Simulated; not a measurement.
## MgBiS3 (built on the sites of a database entry of BaBiO3): a soft mode frozen in

Wanted: the energy along a soft mode of MgBiS3 (built on the sites of a database entry of BaBiO3) and the structure at the end.

Calculated with an electronic-structure code; DFT RPBE, scalar-relativistic, plane waves, PAW.

Most raw output is cut from this account.

The structure was built from a prototype and need not be the compound's stable phase.

### 1. Starting point

The structure is cubic, space group Pm-3m (No. 221). The conventional cell has a = 5.224 Å, b = 5.224 Å, c = 5.224 Å, α = 90.00°, β = 90.00°, γ = 90.00°. Nearest to Mg lie 12 S at 3.69 Å. Bi has 6 S at 2.61 Å nearest. Nearest to S lie 2 Bi at 2.61 Å. Farther neighbours and most contacts between anions are not listed.

### 2. Response at finite wavevector

The cell comes from relaxations at this level that are not shown. Stability and thermal properties need the whole zone. Linear response on a 2×2×2 q mesh gives force constants as far as a supercell of that size would.

Input file input.yaml:

```yaml
crystal:
  lattice:
    - [5.2242540258, 0.0, 0.0]
    - [0.0, 5.2242540258, 0.0]
    - [0.0, 0.0, 5.2242540258]
  atoms:
    - { symbol: Mg, position: [0.5, 0.5, 0.5] }
    - { symbol: Bi, position: [0.0, 0.0, 0.0] }
    - { symbol: S, position: [0.0, 0.5, 0.0] }
    - { symbol: S, position: [0.5, 0.0, 0.0] }
    - { symbol: S, position: [0.0, 0.0, 0.5] }
kpoints:
  mp_grid: { grid: [8, 8, 8] }
hamiltonian:
  xc: rpbe
scf:
  occupations: { method: methfessel_paxton, width: 0.2 }
output:
  eigenvalues: true
phonons:
  method: dfpt
  qmesh: [2, 2, 2]
  temperatures: { t_max: 1000, t_step: 50 }
  qpath:
    path:
      - [[0.0, 0.0, 0.0], [0.0, 0.5, 0.0], [0.5, 0.5, 0.0], [0.0, 0.0, 0.0], [0.5, 0.5, 0.5], [0.0, 0.5, 0.0]]
      - [[0.5, 0.5, 0.5], [0.5, 0.5, 0.0]]
    npoints: 10
```

Run with:

```sh
dft run input.yaml --threads 8 --pin off --max-ram 14336MiB --backend cpu --events-out ev --progress --plain --runs-dir out
```

It took 86 s on 8 threads of Intel Xeon Platinum 8488C (Sapphire Rapids), shared host; peak memory 1.6 GiB; 10 min of CPU time.

Numbers from this step:

```
volume per atom                                         : 28.52 Å³
gap on the k-mesh                                       : 0 eV
sum-rule residual before enforcement                    : 3.26e-5 eV/Å²
lowest frequency on the path                            : -192.9 cm⁻¹
point group                                             : m-3m
highest frequency on the path or at a solved wavevector : 341.0 cm⁻¹
highest optical mode at the zone centre (no LO-TO term) : 265.8 cm⁻¹
lowest optical zone-centre mode                         : -192.9 cm⁻¹
lowest mode on the q mesh (acoustic modes at Γ apart)   : -192.9 cm⁻¹
```

Frequencies (cm⁻¹) solved at each irreducible wavevector; negative means imaginary. Frequencies by wavevector, by row:

| q in reciprocal lattice units | star | mode 1 | mode 2 | mode 3 | mode 4 | mode 13 | mode 14 | mode 15 |
| --- | --- | --- | --- | --- | --- | --- | --- | --- |
| 0 0 0 | 1 | -192.9 | -192.9 | -192.9 | -178.1 | 265.8 | 265.8 | 265.8 |
| 0 0 -0.5 | 3 | -183.1 | -183.1 | -172.4 | -127.8 | 271 | 271 | 332.6 |
| 0 -0.5 -0.5 | 3 | -186.6 | -186.6 | -171.7 | -140.6 | 277.6 | 320.8 | 336 |
| -0.5 -0.5 -0.5 | 1 | -191.6 | -191.6 | -191.6 | -173 | 320.1 | 320.1 | 341 |

Interpolated from a 2×2×2 q mesh. The phonon branches at the labelled points (cm⁻¹):

| point | branch 1 | branch 2 | branch 3 | branch 4 | branch 12 | branch 13 | branch 14 | branch 15 |
| --- | --- | --- | --- | --- | --- | --- | --- | --- |
| Γ | -193 | -193 | -193 | -178 | 26 | 266 | 266 | 266 |
| halfway | -188 | -188 | -175 | -169 | 86 | 268 | 268 | 300 |
| X | -183 | -183 | -172 | -128 | 117 | 271 | 271 | 333 |
| halfway | -188 | -170 | -169 | -169 | 120 | 274 | 299 | 332 |
| M | -187 | -187 | -172 | -141 | 123 | 278 | 321 | 336 |
| halfway | -188 | -178 | -172 | -171 | 90 | 271 | 296 | 304 |
| Γ | -193 | -193 | -193 | -178 | 26 | 266 | 266 | 266 |
| halfway | -186 | -186 | -169 | -150 | 92 | 297 | 297 | 309 |
| R | -192 | -192 | -192 | -173 | 126 | 320 | 320 | 341 |
| halfway | -185 | -177 | -176 | -169 | 122 | 298 | 303 | 331 |
| X | -183 | -183 | -172 | -128 | 117 | 271 | 271 | 333 |
| jump to R | -192 | -192 | -192 | -173 | 126 | 320 | 320 | 341 |
| halfway | -188 | -188 | -172 | -172 | 125 | 301 | 320 | 336 |
| M | -187 | -187 | -172 | -141 | 123 | 278 | 321 | 336 |

Symmetry leaves 4 wavevectors to solve. The lowest mode among them, the acoustic zeros apart, lies at Γ and is imaginary, 192.9i cm⁻¹, so the energy falls along it.

### 3. The mode frozen in, largest atomic shift 0 Å

The mode followed lies at Γ with frequency 192.9i cm⁻¹ and is 3-fold degenerate, the softest among the wavevectors solved. At small amplitude the distorted cell has space group no. 38 by a symmetry search on the positions. The undistorted cell that holds it gives the zero of energy on the same k mesh.

input.yaml, the sections that differ from step 2:

```yaml
output:
  forces: true
  stress: true
  eigenvalues: true
# crystal, kpoints, hamiltonian, scf: as in step 2
# phonons: removed
```

Elapsed: 0.95 s, on 8 threads; peak memory 0.64 GiB.

This run has no spin polarisation although its electron count is odd.

This step gave:

| Property | Result |
| --- | --- |
| pressure | -5.96e-4 GPa |
| energy from the undistorted cell | 0 meV/atom |

### 4. The mode frozen in, largest atomic shift 0.6 Å

The atoms are moved along the unstable eigenvector, the largest shift by 0.6 Å, with the cell fixed.

input.yaml, the sections that differ from step 3:

```yaml
crystal:
  lattice:
    - [5.2242540258, 0.0, 0.0]
    - [0.0, 5.2242540258, 0.0]
    - [0.0, 0.0, 5.2242540258]
  atoms:
    - { symbol: Mg, position: [0.5, 0.5812104593, 0.5812104593] }
    - { symbol: Bi, position: [0.0, 0.0012638695, 0.0012638695] }
    - { symbol: S, position: [0.0, 0.495474624, -0.0326397475] }
    - { symbol: S, position: [0.5, -0.0326397475, -0.0326397475] }
    - { symbol: S, position: [0.0, -0.0326397475, 0.495474624] }
# kpoints, hamiltonian, scf, output: as in step 3
```

The job ended after 2.9 s (8 threads; peak memory 0.75 GiB; 21 s of CPU time).

Numbers from this step:

```
pressure                         : 0.4373 GPa
energy from the undistorted cell : -157.5 meV/atom
```

The energy, extrapolated to zero smearing, is -157.47 meV/atom against the undistorted cell.

The run ends at a pressure of 0.44 GPa, with forces up to 1.6 eV/Å.

### 5. Energy along the mode, all amplitudes (two of the runs are shown above)

An imaginary frequency means negative curvature, so the energy should fall and then rise again as anharmonic terms take over.

Numbers from this step:

* depth at the lowest point sampled: 157.5 meV/atom
* largest atomic shift at that point: 0.6 Å

Energy from the parent against largest atomic shift:

| largest atomic shift (Å) | energy from the parent (meV/atom) |
| --- | --- |
| 0.000 | 0 |
| 0.040 | -0.763 |
| 0.080 | -3.05 |
| 0.140 | -9.34 |
| 0.220 | -23.0 |
| 0.320 | -48.3 |
| 0.450 | -93.3 |
| 0.600 | -157 |

Displacement at unit largest shift by atom:

| atom | x (Å) | y (Å) | z (Å) | size |
| --- | --- | --- | --- | --- |
| Mg1 | 0.000 | 0.707 | 0.707 | 1.000 |
| Bi2 | 0.000 | 0.011 | 0.011 | 0.016 |
| S3 | 0.000 | -0.039 | -0.284 | 0.287 |
| S4 | 0.000 | -0.284 | -0.284 | 0.402 |
| S5 | 0.000 | -0.284 | -0.039 | 0.287 |

The lowest of the steps tried is the last one, at 0.6 Å, 157 meV/atom below the parent; the bottom of the well need not coincide with a step.

### 6. Relaxation from the frozen mode

Starting from the lowest point found, all atoms and the cell are let go, so that strain and other modes of the same symmetry can join in.

input.yaml, as its differences from that of step 4:

```diff
@@ -21 +21,6 @@
   eigenvalues: true
+relax:
+  adjacent_minimum: "off"
+  f_tol: 0.002
+  max_steps: 120
+  cell: { stress_tol: 0.03 }
```

Wall time 2 min (8 threads); peak memory 0.96 GiB.

Step by step (22 of 31):

| step | energy less that of the first step (eV) | largest force component (eV/Å) | pressure (GPa) | volume (Å³) |
| --- | --- | --- | --- | --- |
| 1 | 0.0000 | 1.1097 | 0.44 | 142.58 |
| 2 | -0.5052 | 1.0884 | -0.03 | 145.98 |
| 4 | -1.4359 | 0.4247 | 0.95 | 148.99 |
| 5 | -1.5700 | 0.2591 | -0.13 | 154.46 |
| 7 | -1.7425 | 0.3460 | 0.34 | 158.99 |
| 8 | -1.9076 | 0.2181 | 0.50 | 160.24 |
| 10 | -2.1510 | 0.7902 | -0.18 | 162.70 |
| 11 | -2.2418 | 0.8209 | 0.05 | 160.87 |
| 12 | -2.4586 | 0.3016 | 0.25 | 158.53 |
| 14 | -2.4747 | 0.1287 | 0.30 | 156.77 |
| 15 | -2.4778 | 0.0384 | 0.06 | 157.53 |
| 17 | -2.4787 | 0.0011 | 0.00 | 157.31 |
| 18* | -2.5548 | 0.0016 | 0.67 | 157.31 |
| 20 | -2.6628 | 0.0437 | 0.44 | 167.27 |
| 21 | -2.6996 | 0.0205 | 0.22 | 171.80 |
| 22 | -2.7182 | 0.0418 | 0.06 | 176.28 |
| 24 | -2.7211 | 0.0042 | 0.01 | 177.76 |
| 25 | -2.7211 | 0.0025 | 0.00 | 177.89 |
| 27* | -2.7314 | 0.0013 | 0.10 | 177.86 |
| 28 | -2.7340 | 0.0066 | 0.07 | 179.37 |
| 30 | -2.7344 | 0.0018 | 0.00 | 180.53 |
| 31* | -2.7346 | 0.0018 | 0.00 | 180.53 |

Relaxation steps marked * repeat the geometry before them on a plane-wave basis chosen anew for their cell, so energy and pressure can jump there. Other such steps can lie between the rows shown. Relaxation step 13 was tried and not accepted.

Forces are held to the 4 operations that the run works with; a distortion that breaks them can't arise in this run.

| cell as run | before | after | change |
| --- | --- | --- | --- |
| a (Å) | 5.224 | 4.074 | -22.0 % |
| b (Å) | 5.224 | 6.857 | +31.3 % |
| c (Å) | 5.224 | 6.857 | +31.3 % |
| α (°) | 90.00 | 70.46 | -21.7 % |
| volume (Å³/atom) | 28.52 | 36.11 | +26.6 % |

The atoms that moved most (Å, as changes of fractional coordinates times the final cell):

| atom | dx | dy | dz | length |
| --- | --- | --- | --- | --- |
| Mg1 | 0.000 | 0.962 | 0.962 | 1.361 |
| S5 | 0.000 | -1.038 | -0.322 | 1.087 |
| S3 | 0.000 | -0.322 | -1.038 | 1.087 |
| Bi2 | 0.000 | 0.648 | 0.648 | 0.916 |
| S4 | 0.000 | -0.250 | -0.250 | 0.353 |

The relaxed structure:

```xyz
5
Lattice="4.0743 0.0000 0.0000 0.0000 6.7574 1.1634 0.0000 1.1634 6.7574" Properties=species:S:1:pos:R:3 pbc="T T T"
Mg    2.0371    5.5660    5.5660
Bi    0.0000    0.6579    0.6579
S     0.0000    2.9877   -0.6819
S     2.0371   -0.5085   -0.5085
S     0.0000   -0.6819    2.9877
```

Numbers from this step:

```
pressure        : -0.001904 GPa
volume per atom : 36.11 Å³
```

The distorted start has space group Amm2; the relaxation ends in Amm2.

### 7. The new phase in its own primitive cell

The relaxed structure is symmetrised, reduced to its primitive cell and relaxed tightly, as its phonons need.

Input file input.yaml:

```yaml
crystal:
  lattice:
    - [4.0742715219, 0.0, 0.0]
    - [0.0, 3.955593411, 5.6008805234]
    - [0.0, -3.955593411, 5.6008805234]
  atoms:
    - { symbol: Mg, position: [0.5, 0.7027037355, 0.7027037355] }
    - { symbol: Bi, position: [0.0, 0.0830545875, 0.0830545875] }
    - { symbol: S, position: [0.0, 0.4735419528, 0.8175623654] }
    - { symbol: S, position: [0.5, 0.9358068165, 0.9358068165] }
    - { symbol: S, position: [0.0, 0.8175623654, 0.4735419528] }
kpoints:
  mp_grid: { grid: [10, 6, 6] }
hamiltonian:
  xc: rpbe
scf:
  occupations: { method: methfessel_paxton, width: 0.2 }
output:
  forces: true
  stress: true
  eigenvalues: true
relax:
  adjacent_minimum: "off"
  f_tol: 0.001
  max_steps: 60
  cell: { stress_tol: 0.01 }
```

It took 26 s on 8 threads; peak memory 0.84 GiB; 3.3 min of CPU time.

Relaxation path:

| step | energy less that of the first step (eV) | largest force component (eV/Å) | pressure (GPa) | volume (Å³) |
| --- | --- | --- | --- | --- |
| 1 | 0.0000 | 0.0992 | -0.08 | 180.53 |
| 2 | -0.0032 | 0.0944 | -0.09 | 179.33 |
| 3 | -0.0048 | 0.0396 | -0.03 | 178.76 |
| 4 | -0.0058 | 0.0209 | 0.00 | 177.87 |
| 5 | -0.0058 | 0.0064 | 0.01 | 177.79 |
| 6 | -0.0058 | 0.0010 | 0.00 | 177.75 |
| 7 | -0.0058 | 0.0002 | 0.00 | 177.73 |
| 8* | -0.0057 | 0.0002 | 0.00 | 177.73 |

Relaxation steps marked * repeat the geometry before them on a plane-wave basis chosen anew for their cell, so energy and pressure can jump there.

The run keeps the 4 symmetry operations that it works with, so distortions that break them were not tested.

| conventional cell, symmetrised | before | after | change |
| --- | --- | --- | --- |
| a (Å) | 4.074 | 4.062 | -0.3 % |
| b (Å) | 7.911 | 7.951 | +0.5 % |
| c (Å) | 11.202 | 11.006 | -1.7 % |
| volume (Å³/atom) | 36.11 | 35.55 | -1.6 % |

The atoms that moved most (Å, as changes of fractional coordinates times the final cell):

| atom | dx | dy | dz | length |
| --- | --- | --- | --- | --- |
| Bi2 | 0.000 | 0.000 | 0.071 | 0.071 |
| S3 | 0.000 | 0.021 | -0.051 | 0.055 |
| S5 | 0.000 | -0.021 | -0.051 | 0.055 |
| S4 | 0.000 | 0.000 | 0.036 | 0.036 |

The relaxed structure:

```xyz
5
Lattice="4.0619 0.0000 0.0000 0.0000 3.9755 5.5032 0.0000 -3.9755 5.5032" Properties=species:S:1:pos:R:3 pbc="T T T"
Mg    2.0309    0.0000    7.7295
Bi    0.0000    0.0000    0.9850
S     0.0000   -1.3462    7.0545
S     2.0309    0.0000   10.3355
S     0.0000    1.3462    7.0545
```

Numbers from this step:

```
pressure        : 2.19e-5 GPa
volume per atom : 35.55 Å³
```

The largest force component left is 0.24 meV/Å and the pressure is 0.000 GPa, within the tolerances set. The cell now holds 35.55 Å³/atom.

### 8. Modes of the new phase, k-mesh 10×6×6

A relaxed structure may still be a saddle point, so its zone-centre modes are computed. No field response is asked, since the mesh shows no gap.

Input file input.yaml:

```yaml
crystal:
  lattice:
    - [4.0618534744, 0.0, 0.0]
    - [0.0, 3.97548169, 5.5032460405]
    - [0.0, -3.97548169, 5.5032460405]
  atoms:
    - { symbol: Mg, position: [0.5, 0.7022638256, 0.7022638256] }
    - { symbol: Bi, position: [0.0, 0.0894934956, 0.0894934956] }
    - { symbol: S, position: [0.0, 0.471619196, 0.8102535612] }
    - { symbol: S, position: [0.5, 0.9390393793, 0.9390393793] }
    - { symbol: S, position: [0.0, 0.8102535612, 0.471619196] }
kpoints:
  mp_grid: { grid: [10, 6, 6] }
hamiltonian:
  xc: rpbe
scf:
  occupations: { method: methfessel_paxton, width: 0.2 }
output:
  eigenvalues: true
phonons:
  method: dfpt
```

The job ended after 62 s (8 threads; peak memory 2.2 GiB; 7.3 min of CPU time).

Numbers from this step:

* sum-rule residual before enforcement: 4.72e-5 eV/Å²
* point group: mm2
* highest optical mode at the zone centre (no LO-TO term): 341.4 cm⁻¹
* lowest optical zone-centre mode: -19.7 cm⁻¹

Patterns of degenerate modes are one choice out of their space. The modes at Γ (shares of kinetic energy by element, %) (negative means imaginary):

| mode | frequency (cm⁻¹) | symmetry | Mg % | Bi % | S % |
| --- | --- | --- | --- | --- | --- |
| 1 | -19.7 | B2 | 1 | 3 | 96 |
| 2 | 0.0 | acoustic | 7 | 63 | 29 |
| 3 | 0.0 | acoustic | 7 | 63 | 29 |
| 4 | 0.0 | acoustic | 7 | 63 | 29 |
| 5 | 70.1 | B1 | 24 | 26 | 51 |
| 6 | 86.5 | B2 | 6 | 4 | 90 |
| 7 | 87.2 | A1 | 0 | 18 | 82 |
| 8 | 170.1 | B2 | 21 | 30 | 50 |
| 9 | 172.5 | A1 | 81 | 10 | 8 |
| 10 | 180.8 | A2 | 0 | 0 | 100 |
| 11 | 231.6 | B1 | 0 | 11 | 89 |
| 12 | 249.3 | B2 | 65 | 0 | 35 |
| 13 | 281.8 | A1 | 10 | 1 | 89 |
| 14 | 306.9 | A1 | 1 | 7 | 92 |
| 15 | 341.4 | B1 | 69 | 0 | 31 |

Displacements in mode 1 (-19.7 cm⁻¹), the largest set to 1:
```
Mg1  0.00 -0.12  0.00
Bi2  0.00 -0.08  0.00
S3   0.00 -0.20  0.36
S4   0.00  1.00  0.00
S5   0.00 -0.20 -0.36
```

Displacements in mode 8 (170.1 cm⁻¹), the largest set to 1:
```
Mg1  0.00 -1.00  0.00
Bi2  0.00  0.41  0.00
S3   0.00 -0.92 -0.26
S4   0.00 -0.07  0.00
S5   0.00 -0.92  0.26
```

Before it was imposed, the acoustic sum rule was missed by 4.7e-5 eV/Å². Small misses are needed for a sound result but don't prove that mesh and cutoff are converged. The lowest optical mode is imaginary, 19.7i cm⁻¹, so the energy falls along it.

### 9. Summary of results

| Quantity | Value |
| --- | --- |
| unstable mode of the parent | q = (0, 0, 0), 193i cm⁻¹ |
| depth at the lowest point sampled | 157 meV/atom |
| largest atomic shift at that point | 0.6 Å |
| space group reached (within 0.01 Å) | Amm2 |
| energy gained over the parent (first relaxation, on the mesh of the frozen mode) | 704 meV/atom |
| volume per atom, phase reached | 35.5 Å³ |
| lowest optical zone-centre mode, phase reached | -19.7 cm⁻¹ |
| highest optical mode at the zone centre (no LO-TO term), phase reached | 341 cm⁻¹ |

**Reading.** Along this mode the structure falls into Amm2, 704 meV/atom below the parent. At the parent's cell the well is 157.5 meV/atom deep on the steps tried, with its lowest point at a shift of 0.6 Å. That is the last step tried, so the steps alone don't bracket the bottom of the well. Relaxing atoms and cell changes the gain by +546.96 meV/atom against the lowest step (energies at zero smearing). Most of the total comes from this relaxation. The new phase still has an imaginary mode at the zone centre of its cell, so it is a saddle point on the way to a lower structure. Of the 6 patterns followed to their end from this parent, this one reaches the lowest energy. Each path keeps the symmetry of its pattern, so a lower phase may lie along a pattern not tried. With no gap, or one that is small against the smearing, the frequencies hang on the k mesh and the smearing, most of all near Kohn anomalies. The phonon runs are without spin polarisation, although the cell has an odd electron count. The volume moved by more than a tenth on the k mesh of the start, so the energy gain is rough. Spin-orbit coupling is left out, which can matter for the heavy elements here. The starting cell was built on a prototype and not taken from a measurement, so the phase need not exist.

[Logs are printed without paths, hosts, clocks, repeated set-up lines and the standing remarks that a program may print on its own settings, such as how far it seeks lower states.]

[Hosts, paths, dates, database ids (printed as entryN), source tags and the programs' standing remarks are cut or masked in the printed files.]
